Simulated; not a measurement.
# How fast states decay through B2I3Br3

Wanted: the relaxed cell of B2I3Br3, its band edges and its decay constants. It is built by putting I for part of the Br in the BBr3 structure of space group P6_3/m, with the volume rescaled by atomic radii. The parent structure comes from the Materials Project.

Method: PBE DFT, plane waves, PAW files, in the first sound run; inputs show where later runs differ.

The structure was built from a prototype and need not be the compound's stable phase.

## 1. Starting point

Symmetry: Pm, No. 6, monoclinic system. The conventional cell has a = 6.836 Å, b = 7.317 Å, c = 6.836 Å, α = 90.00°, β = 120.00°, γ = 90.00°. Nearest to B lie 2 I at 1.98 Å and 1 Br at 1.98 Å. B has 2 Br at 1.98 Å and 1 I at 1.98 Å nearest. Nearest to I lie 1 B at 1.98 Å. Nearest to Br lie 1 B at 1.98 Å. Nearest to I lie 1 B at 1.98 Å. It derives from BBr3. I for part of the Br in the BBr3 structure of space group P6_3/m. Farther neighbours and most contacts between anions are not listed.

## 2. Cell and atoms at rest

The substituted atoms don't fit the parent's cell, so cell and atoms relax together. A small smearing keeps the run stable in case the gap closes on the way.

The input, input.yaml:

```yaml
crystal:
  lattice:
    - [6.8362847057, 0.0, 0.0]
    - [-3.4181423529, 5.9203962227, 0.0]
    - [0.0, 0.0, 7.3169456494]
  atoms:
    - { symbol: B, position: [0.3333333333, 0.6666666667, 0.25] }
    - { symbol: B, position: [0.6666666667, 0.3333333333, 0.75] }
    - { symbol: I, position: [0.05520465, 0.36736443, 0.25] }
    - { symbol: I, position: [0.68784022, 0.05520465, 0.75] }
    - { symbol: Br, position: [0.36736443, 0.31215978, 0.75] }
    - { symbol: I, position: [0.63263557, 0.68784022, 0.25] }
    - { symbol: Br, position: [0.31215978, 0.94479535, 0.25] }
    - { symbol: Br, position: [0.94479535, 0.63263557, 0.75] }
kpoints:
  mp_grid: { grid: [4, 4, 4] }
scf:
  occupations: { method: gaussian, width: 0.03 }
hamiltonian:
  xc: pbe
output:
  forces: true
  stress: true
relax:
  f_tol: 0.02
  max_steps: 60
  cell: {}
```

The run is started by

```sh
dft run input.yaml --threads 2 --pin off --max-ram 4096MiB --backend cpu --events-out ev --progress --plain --runs-dir out
```

Numbers of over 12 decimals in the logs are rounded to 6 here.

Output:

```text
Engine: dft, aarch64-unknown-linux-gnu
Pseudopotentials: kind: paw
Pseudopotential: B, paw, valence charge 3, recommended cutoff 420 eV (normal), B.paw
Pseudopotential: I, paw, valence charge 17, recommended cutoff 420 eV (normal), I.paw
Pseudopotential: Br, paw, valence charge 7, recommended cutoff 420 eV (normal), Br.paw
Functional definition: PBE
  parameter kappa = 0.804
  parameter beta = 0.066725
  exchange = pbe_x(kappa = kappa, mu = beta*pi^2/3)
  correlation = pbe_c(beta = beta)
Crystal: 8 atoms, lattice volume = 296.143 Å³
Basis set: ecut = 420 eV, 5809 PW (Γ), exchange–correlation on 96×96×100 points (8 copies of the dense FFT grid, shifted against one another)
Bands: 47, of which v1, the nominal top of the filled ones, is band 39 counted from 1 (38 counted from 0)
Symmetry: 2 space group operations
Space group: Pm (ITA 6), of the structure as read, at distance tolerance 6.7e-5 Å
k-points: 30 of 64 (time reversal used)
Non-local potential: B, projectors of the file, l = 0: 2, l = 1: 2, l = 2: 1
Non-local potential: I, projectors of the file, l = 0: 2, l = 1: 2, l = 2: 2, l = 3: 2
Non-local potential: Br, projectors of the file, l = 0: 2, l = 1: 2, l = 2: 2
PAW form: soft (Blöchl's): semilocal exchange-correlation on the pseudo side does not see the compensation charge
PAW one-centre angular grid: B, 110 points (default); XC on 64 Gauss nodes
PAW one-centre angular grid: I, 590 points (default); XC on 64 Gauss nodes
PAW one-centre angular grid: Br, 110 points (default); XC on 64 Gauss nodes
Initial density: superposition of atomic densities (neutral atoms: chi_scale 0, normalization atom), corrected by the library's trained network
Initial wavefunctions: pseudopotential atomic-orbital guess
Functional: x = pbe(κ = 0.804, μ = 0.219515), c = pbe(β = 0.066725)
SCF iter   1: F=—  HF=-31201.656878 eV  |F-HF|=—  |Δ(HF+E_count)|=         —  Δρ=1.23e-3  dr2=6.65e-3  ethr=1.77e-3  ⟨swp⟩=9.8  Hψ=6980  notcnv=0  defer=16
preconditioner: auto → Resta (q_TF=auto, 2.184 Å⁻¹)  ε∞=3.1  [insulator: Δε(μ)=2.869 eV  Ē_g=10.242 eV  σ=0.030 eV  W_gap=1.00  n_scr=58 (ndim 8)  ℏωp=14.9 eV  f_vac=0.120  D(μ)=0.00/eV (n_scr^D=0)  ε∞_Penn≈3.1]
SCF iter   2: F=—  HF=-31201.662744 eV  |F-HF|=—  |Δ(HF+E_count)|=   5.87e-3  Δρ=7.24e-4  dr2=2.70e-3  ethr=8.52e-6  ⟨swp⟩=3.0  Hψ=3391  notcnv=0  defer=104
SCF iter   3: F=—  HF=-31201.662735 eV  |F-HF|=—  |Δ(HF+E_count)|=   8.80e-6  Δρ=4.04e-4  dr2=5.28e-4  ethr=3.46e-6  ⟨swp⟩=2.8  Hψ=1933  notcnv=0  defer=104
SCF iter   4: F=—  HF=-31201.663028 eV  |F-HF|=—  |Δ(HF+E_count)|=   2.93e-4  Δρ=1.17e-4  dr2=1.00e-4  ethr=6.77e-7  ⟨swp⟩=3.0  Hψ=2815  notcnv=0  defer=104
SCF iter   5: F=—  HF=-31201.663016 eV  |F-HF|=—  |Δ(HF+E_count)|=   1.26e-5  Δρ=4.74e-5  dr2=1.66e-5  ethr=1.28e-7  ⟨swp⟩=2.5  Hψ=2255  notcnv=0  defer=104
SCF iter   6: F=—  HF=-31201.662893 eV  |F-HF|=—  |Δ(HF+E_count)|=   1.23e-4  Δρ=1.11e-5  dr2=8.47e-7  ethr=2.13e-8  ⟨swp⟩=2.0  Hψ=1845  notcnv=0  defer=104
SCF iter   7: F=—  HF=-31201.662893 eV  |F-HF|=—  |Δ(HF+E_count)|=   5.83e-8  Δρ=4.88e-6  dr2=1.59e-7  ethr=1.09e-9  ⟨swp⟩=2.5  Hψ=2403  notcnv=0  defer=104
SCF iter   8: F=-31201.662893 eV  HF=-31201.662893 eV  |F-HF|=1.78e-8  |Δ(HF+E_count)|=   2.27e-9  Δρ=2.26e-6  dr2=3.20e-8  ethr=1.28e-10  ⟨swp⟩=5.0  Hψ=5100  notcnv=0
SCF 1 converged in 8 iterations: F = -31201.662893 eV  dr2 = 3.20e-8
  greatest PAW one-centre occupation: 0.999 electrons in one spin orbital (limit 2), on the I atom at site 2 (counted from 0), in its partial waves of l = 2
relax step   1: F+E_penalty+E_count = -31201.66289324 eV  Δ(F+E_penalty+E_count) = +0.000e0 eV  max|allowed force component| = 2.959e0 eV/Å  Δτ_max = 0.0000 Å  P = +2.838 GPa  Ω = 296.143 Å³  (8 SCF iters, dr2 threshold 1.00e-7 eV, accepted)
Crystal: 8 atoms, lattice volume = 319.924 Å³
Basis set: ecut = 420 eV, 6283 PW (Γ), exchange–correlation on 96×96×100 points (8 copies of the dense FFT grid, shifted against one another)
Initial density: handed on by an earlier stage of this run
Initial wavefunctions: those handed on with the density
iter 1 solved again at ethr=7.17e-4 eV; its pass at ethr=3.10e-3 eV (dr2=5.59e-1 eV) is discarded
SCF iter   1: F=—  HF=-31202.420825 eV  |F-HF|=—  |Δ(HF+E_count)|=         —  Δρ=1.09e-2  dr2=5.57e-1  ethr=7.17e-4  ⟨swp⟩=2.3  Hψ=8256  notcnv=0
preconditioner: auto → Resta (q_TF=auto, 2.156 Å⁻¹)  ε∞=3.0  [insulator: Δε(μ)=2.997 eV  Ē_g=10.055 eV  σ=0.030 eV  W_gap=1.00  n_scr=58 (ndim 8)  ℏωp=14.4 eV  f_vac=0.176  D(μ)=0.00/eV (n_scr^D=0)  ε∞_Penn≈3.0]
SCF iter   2: F=—  HF=-31202.289208 eV  |F-HF|=—  |Δ(HF+E_count)|=   1.32e-1  Δρ=4.34e-3  dr2=4.35e-2  ethr=7.14e-4  ⟨swp⟩=4.7  Hψ=2565  notcnv=0
SCF iter   3: F=—  HF=-31202.282542 eV  |F-HF|=—  |Δ(HF+E_count)|=   6.67e-3  Δρ=1.92e-3  dr2=8.91e-3  ethr=5.57e-5  ⟨swp⟩=2.6  Hψ=2361  notcnv=0  defer=112
SCF iter   4: F=—  HF=-31202.281983 eV  |F-HF|=—  |Δ(HF+E_count)|=   5.59e-4  Δρ=3.00e-4  dr2=4.37e-4  ethr=1.14e-5  ⟨swp⟩=2.2  Hψ=1956  notcnv=0  defer=112
SCF iter   5: F=—  HF=-31202.281960 eV  |F-HF|=—  |Δ(HF+E_count)|=   2.35e-5  Δρ=1.13e-4  dr2=6.56e-5  ethr=5.60e-7  ⟨swp⟩=2.0  Hψ=2461  notcnv=0  defer=112
SCF iter   6: F=—  HF=-31202.282006 eV  |F-HF|=—  |Δ(HF+E_count)|=   4.64e-5  Δρ=3.63e-5  dr2=8.89e-6  ethr=8.40e-8  ⟨swp⟩=2.0  Hψ=2460  notcnv=0  defer=112
SCF iter   7: F=—  HF=-31202.282009 eV  |F-HF|=—  |Δ(HF+E_count)|=   3.18e-6  Δρ=1.60e-5  dr2=1.81e-6  ethr=1.14e-8  ⟨swp⟩=2.0  Hψ=1819  notcnv=0  defer=112
SCF iter   8: F=-31202.282010 eV  HF=-31202.282010 eV  |F-HF|=8.24e-8  |Δ(HF+E_count)|=   9.12e-8  Δρ=4.34e-6  dr2=1.16e-7  ethr=1.03e-9  ⟨swp⟩=5.0  Hψ=5122  notcnv=0
SCF 2 converged in 8 iterations: F = -31202.282010 eV  dr2 = 1.16e-7
  greatest PAW one-centre occupation: 0.999 electrons in one spin orbital (limit 2), on the I atom at site 3 (counted from 0), in its partial waves of l = 2
relax step   2: F+E_penalty+E_count = -31202.28200960 eV  Δ(F+E_penalty+E_count) = -6.191e-1 eV  max|allowed force component| = 8.402e-1 eV/Å  Δτ_max = 0.1716 Å  P = +0.108 GPa  Ω = 319.924 Å³  energy of the carried Pulay correction = -3.760e-3 eV  (8 SCF iters, dr2 threshold 8.00e-7 eV, accepted)
Crystal: 8 atoms, lattice volume = 337.867 Å³
Basis set: ecut = 420 eV, 6563 PW (Γ), exchange–correlation on 96×96×100 points (8 copies of the dense FFT grid, shifted against one another)
iter 1 solved again at ethr=5.16e-5 eV; its pass at ethr=3.10e-3 eV (dr2=4.03e-2 eV) is discarded
SCF iter   1: F=—  HF=-31202.401405 eV  |F-HF|=—  |Δ(HF+E_count)|=         —  Δρ=4.51e-3  dr2=4.03e-2  ethr=5.16e-5  ⟨swp⟩=4.0  Hψ=8665  notcnv=0
[...]
[... from here on, the SCF cycles and remarks between the steps are left out ...]
relax step   4: F+E_penalty+E_count = -31202.40861286 eV  Δ(F+E_penalty+E_count) = -1.338e-2 eV  max|allowed force component| = 3.238e-1 eV/Å  Δτ_max = 0.0445 Å  P = +0.233 GPa  Ω = 351.009 Å³  energy of the carried Pulay correction = -8.261e-3 eV  (6 SCF iters, dr2 threshold 8.00e-7 eV, accepted)
relax step   5: F+E_penalty+E_count = -31202.41810339 eV  Δ(F+E_penalty+E_count) = -9.491e-3 eV  max|allowed force component| = 1.264e-2 eV/Å  Δτ_max = 0.0332 Å  P = +0.019 GPa  Ω = 362.877 Å³  energy of the carried Pulay correction = -9.868e-3 eV  (6 SCF iters, dr2 threshold 8.00e-7 eV, accepted)
relax step   6: F+E_penalty+E_count = -31202.41811387 eV  Δ(F+E_penalty+E_count) = -1.048e-5 eV  max|allowed force component| = 1.378e-2 eV/Å  Δτ_max = 0.0126 Å  P = -0.012 GPa  Ω = 367.164 Å³  energy of the carried Pulay correction = -1.043e-2 eV  (9 SCF iters, accepted)
relax step   7: F+E_penalty+E_count = -31202.43706293 eV  Δ(F+E_penalty+E_count) = -1.895e-2 eV  max|allowed force component| = 1.349e-2 eV/Å  Δτ_max = 0.0000 Å  P = +0.049 GPa  Ω = 367.164 Å³  stress off target by 8.61e-2 GPa  SCF on the basis re-selected at this cell (its energy is not comparable with the rows above)  (9 SCF iters)
relax step   8: F+E_penalty+E_count = -31202.43899800 eV  Δ(F+E_penalty+E_count) = -1.935e-3 eV  max|allowed force component| = 3.258e-3 eV/Å  Δτ_max = 0.0249 Å  P = +0.030 GPa  Ω = 375.383 Å³  energy of the carried Pulay correction = -1.078e-3 eV  (7 SCF iters, dr2 threshold 1.85e-8 eV, accepted)
relax step   9: F+E_penalty+E_count = -31202.43912139 eV  Δ(F+E_penalty+E_count) = -1.234e-4 eV  max|allowed force component| = 1.002e-2 eV/Å  Δτ_max = 0.0326 Å  P = +0.002 GPa  Ω = 386.990 Å³  energy of the carried Pulay correction = -2.782e-3 eV  (8 SCF iters, dr2 threshold 7.38e-9 eV, accepted)
relax step  10: F+E_penalty+E_count = -31202.43870610 eV  Δ(F+E_penalty+E_count) = +4.153e-4 eV  max|allowed force component| = 1.352e-2 eV/Å  Δτ_max = 0.0068 Å  P = +0.002 GPa  Ω = 390.275 Å³  energy of the carried Pulay correction = -3.303e-3 eV  (9 SCF iters, accepted)
relax step  11: F+E_penalty+E_count = -31202.43827672 eV  Δ(F+E_penalty+E_count) = +4.294e-4 eV  max|allowed force component| = 9.289e-3 eV/Å  Δτ_max = 0.0090 Å  P = -0.003 GPa  Ω = 393.353 Å³  energy of the carried Pulay correction = -3.806e-3 eV  (9 SCF iters, accepted)
Basis set: ecut = 420 eV, 7693 PW (Γ), exchange–correlation on 100×100×120 points (8 copies of the dense FFT grid, shifted against one another)
iter 1 solved again at ethr=1.97e-6 eV; its pass at ethr=3.10e-3 eV (dr2=1.54e-3 eV) is discarded
SCF iter   1: F=—  HF=-31202.383823 eV  |F-HF|=—  |Δ(HF+E_count)|=         —  Δρ=5.99e-4  dr2=1.12e-4  ethr=1.97e-6  ⟨swp⟩=4.0  Hψ=10760  notcnv=0
preconditioner: auto → Resta (q_TF=auto, 2.083 Å⁻¹)  ε∞=2.7  [insulator: Δε(μ)=2.982 eV  Ē_g=9.927 eV  σ=0.030 eV  W_gap=1.00  n_scr=58 (ndim 8)  ℏωp=13.0 eV  f_vac=0.309  D(μ)=0.00/eV (n_scr^D=0)  ε∞_Penn≈2.7]
SCF iter   2: F=—  HF=-31202.417371 eV  |F-HF|=—  |Δ(HF+E_count)|=   3.35e-2  Δρ=3.01e-4  dr2=1.58e-5  ethr=1.43e-7  ⟨swp⟩=4.0  Hψ=3122  notcnv=0
SCF iter   3: F=—  HF=-31202.433275 eV  |F-HF|=—  |Δ(HF+E_count)|=   1.59e-2  Δρ=1.58e-4  dr2=8.67e-6  ethr=2.02e-8  ⟨swp⟩=3.0  Hψ=2693  notcnv=0
SCF iter   4: F=—  HF=-31202.441748 eV  |F-HF|=—  |Δ(HF+E_count)|=   8.47e-3  Δρ=2.03e-5  dr2=7.48e-7  ethr=1.11e-8  ⟨swp⟩=2.8  Hψ=2426  notcnv=0
SCF iter   5: F=—  HF=-31202.441835 eV  |F-HF|=—  |Δ(HF+E_count)|=   8.68e-5  Δρ=3.63e-6  dr2=1.40e-7  ethr=9.59e-10  ⟨swp⟩=2.0  Hψ=2040  notcnv=0
SCF iter   6: F=—  HF=-31202.441835 eV  |F-HF|=—  |Δ(HF+E_count)|=   3.22e-7  Δρ=1.76e-6  dr2=4.38e-8  ethr=1.79e-10  ⟨swp⟩=2.0  Hψ=1928  notcnv=0
SCF iter   7: F=—  HF=-31202.441835 eV  |F-HF|=—  |Δ(HF+E_count)|=   4.73e-8  Δρ=8.51e-7  dr2=9.94e-9  ethr=5.62e-11  ⟨swp⟩=2.0  Hψ=1877  notcnv=0
SCF iter   8: F=—  HF=-31202.441835 eV  |F-HF|=—  |Δ(HF+E_count)|=   5.53e-9  Δρ=3.52e-7  dr2=1.62e-9  ethr=1.27e-11  ⟨swp⟩=2.0  Hψ=1898  notcnv=0
SCF iter   9: F=-31202.441835 eV  HF=-31202.441835 eV  |F-HF|=5.09e-11  |Δ(HF+E_count)|=   1.04e-9  Δρ=6.21e-8  dr2=3.63e-11  ethr=1.00e-12  ⟨swp⟩=4.0  Hψ=6208  notcnv=0
SCF 12 converged in 9 iterations: F = -31202.441835 eV  dr2 = 3.63e-11
relax step  12: F+E_penalty+E_count = -31202.44183497 eV  Δ(F+E_penalty+E_count) = -3.558e-3 eV  max|allowed force component| = 9.320e-3 eV/Å  Δτ_max = 0.0000 Å  P = -0.007 GPa  Ω = 393.353 Å³  stress off target by 2.14e-2 GPa  SCF on the basis re-selected at this cell (its energy is not comparable with the rows above)  (9 SCF iters)
basis re-selected at this cell: Δ(F+E_penalty+E_count) = -3.558e-3 eV, ΔP = -0.004 GPa vs the last step (what re-selecting the basis moved, of the pressure what is left beyond the Pulay correction that the steps carried, after the strain that the cell walked since its last selection, with what the two solves' SCF thresholds leave and, on support functions, any second-order correction that the steps lacked; it is no measure of the basis error at this ecutwfc). The dense FFT grid was sized anew with the basis: this SCF ran on 50×50×60 points, the steps before it on 50×50×54, so part of this shift can come from that change (see relax.cell in the input reference). [rest of the remark cut]
SCF converged after 9 iterations
Free energy (F): -31202.441835 eV
Harris-Foulkes:  -31202.441835 eV  (|F-HF|=5.09e-11)
Internal energy: -31202.441835 eV  (E = F + TS)
E sigma→0 (E₀):  -31202.441835 eV
Fermi energy:    1.215556 eV
--- Per-component energies (eV) ---
  E_band       = -1569.923945
  E_kinetic    = 1049.339447
  E_local      = -9427.387728  (includes V_loc(G=0)·N_el)
  E_nonlocal   = -36.090053
  E_hartree    = 4448.178699
  E_xc         = -1233.641675
  E_vxc        = -761.379415  (∫ρ·V_xc dr)
  E_paw        = -21346.565440  (= ΣΔE_a)
  E_vpaw       = -1290.763336  (= ΣTr[D̂ρ^β])
  E_aug_tail   = -0.000005  (compensation charges beyond the density's cutoff)
  E_ewald      = -4656.275082
  E_smearing   = -0.000000  (= −TS)
  E_closure    = 0.000000  (closes the sum)
  Σ components = -31202.441835   (vs F -31202.441835, Δ=0.00e0)
--- Forces (eV/Å), atoms counted from 1 ---
  atom   1  B     -0.00931426     0.00123316     0.00000000
  atom   2  B      0.00387840    -0.00553783    -0.00000000
  atom   3  I      0.00932002    -0.00082246     0.00000000
  atom   4  I     -0.00213881     0.00056033    -0.00000000
  atom   5  Br    -0.00422815     0.00028885    -0.00000000
  atom   6  I      0.00342369    -0.00917332    -0.00000000
  atom   7  Br    -0.00331477     0.00857957     0.00000000
  atom   8  Br     0.00237386     0.00487215     0.00000000
  max |Σ_I F_I| component: 4.53e-7 eV/Å
--- Stress (GPa, compression-positive) ---
       -0.012765      -0.010389      -0.000000
       -0.010389      -0.009009       0.000000
       -0.000000       0.000000       0.001795
  P = ⅓ Tr σ = -0.0067 GPa (-0.067 kbar)
--- Relaxed structure (10 steps of the walk, 10 accepted, 2 SCFs on fresh bases) ---
  F+E_penalty+E_count = -31202.44183497 eV   max|allowed force component| = 9.320e-3 eV/Å   (the final SCF, on the basis selected at the relaxed cell)
  cell:  # Å, volume = 393.3528 Å³
    - [7.341318, 0.075018, 1.6319649820862353e-16]
    - [-3.605692, 6.380235, -7.438542543690405e-17]
    - [1.7467088615681539e-16, 8.914241002909324e-18, 8.349699]
  atoms:
    - { symbol: B, position: [0.335796, 0.671930, 0.25] }
    - { symbol: B, position: [0.662028, 0.341286, 0.75] }
    - { symbol: I, position: [0.069980, 0.370254, 0.25] }
    - { symbol: I, position: [0.696442, 0.069109, 0.75] }
    - { symbol: Br, position: [0.391385, 0.317150, 0.75] }
    - { symbol: I, position: [0.640534, 0.705583, 0.25] }
    - { symbol: Br, position: [0.301226, 0.913963, 0.25] }
    - { symbol: Br, position: [0.902609, 0.610724, 0.75] }
```

Wall time 3.4 min (2 threads of Arm Neoverse V2, shared host); peak memory 0.8 GiB; 6.7 min of CPU time.

Step by step:

```
step  energy less that of the first step (eV)  largest force component (eV/Å)  pressure (GPa)  volume (Å³)
   1                                   0.0000                          2.9591            2.84       296.14
   2                                  -0.6191                          0.8402            0.11       319.92
   3                                  -0.7323                          0.2786            0.00       337.87
   4                                  -0.7457                          0.3238            0.23       351.01
   5                                  -0.7552                          0.0126            0.02       362.88
   6                                  -0.7552                          0.0138           -0.01       367.16
  7*                                  -0.7742                          0.0135            0.05       367.16
   8                                  -0.7761                          0.0033            0.03       375.38
   9                                  -0.7762                          0.0100            0.00       386.99
  10                                  -0.7758                          0.0135            0.00       390.28
  11                                  -0.7754                          0.0093            0.00       393.35
 12*                                  -0.7789                          0.0093           -0.01       393.35
```

Relaxation steps marked * repeat the geometry before them on a plane-wave basis chosen anew for their cell, so energy and pressure can jump there.

Forces are held to the 2 operations that the run works with; a distortion that breaks them can't arise in this run.

```
     cell as run  before   after   change
           a (Å)   6.836   7.342   +7.4 %
           b (Å)   6.836   7.329   +7.2 %
           c (Å)   7.317   8.350  +14.1 %
           γ (°)  120.00  118.89   -0.9 %
volume (Å³/atom)   37.02   49.17  +32.8 %
```

The atoms that moved most (Å, as changes of fractional coordinates times the final cell):

```
atom      dx      dy     dz  length
 Br8  -0.231  -0.143  0.000   0.271
 Br7   0.031  -0.198  0.000   0.200
 Br5   0.158   0.034  0.000   0.162
  I6  -0.006   0.114  0.000   0.114
  I3   0.098   0.020  0.000   0.100
  I4   0.013   0.089  0.000   0.090
  B2  -0.063   0.050  0.000   0.080
  B1  -0.001   0.034  0.000   0.034
```

Final coordinates:

```cif
data_structure
_symmetry_space_group_name_H-M 'P 1'
_symmetry_Int_Tables_number 1
_cell_length_a 7.3417
_cell_length_b 7.3286
_cell_length_c 8.3497
_cell_angle_alpha 90.000
_cell_angle_beta 90.000
_cell_angle_gamma 118.887
_cell_volume 393.35
loop_
_atom_site_label
_atom_site_type_symbol
_atom_site_fract_x
_atom_site_fract_y
_atom_site_fract_z
_atom_site_occupancy
B1 B 0.33580 0.67193 0.25000 1
B2 B 0.66203 0.34129 0.75000 1
I3 I 0.06998 0.37025 0.25000 1
I4 I 0.69644 0.06911 0.75000 1
Br5 Br 0.39138 0.31715 0.75000 1
I6 I 0.64053 0.70558 0.25000 1
Br7 Br 0.30123 0.91396 0.25000 1
Br8 Br 0.90261 0.61072 0.75000 1
```

Numbers from this step:

- free energy: -31202.4418 eV
- Fermi energy: 1.216 eV
- pressure: -0.006660 GPa

The largest force component on a free atom ends at 0.0093 eV/Å.

[end of part 1 of 3]

[Logs are printed without paths, hosts, clocks, repeated set-up lines and the standing remarks that a program may print on its own settings, such as how far it seeks lower states.]

[Hosts, paths, dates, database ids (printed as entryN), source tags and the programs' standing remarks are cut or masked in the printed files.]
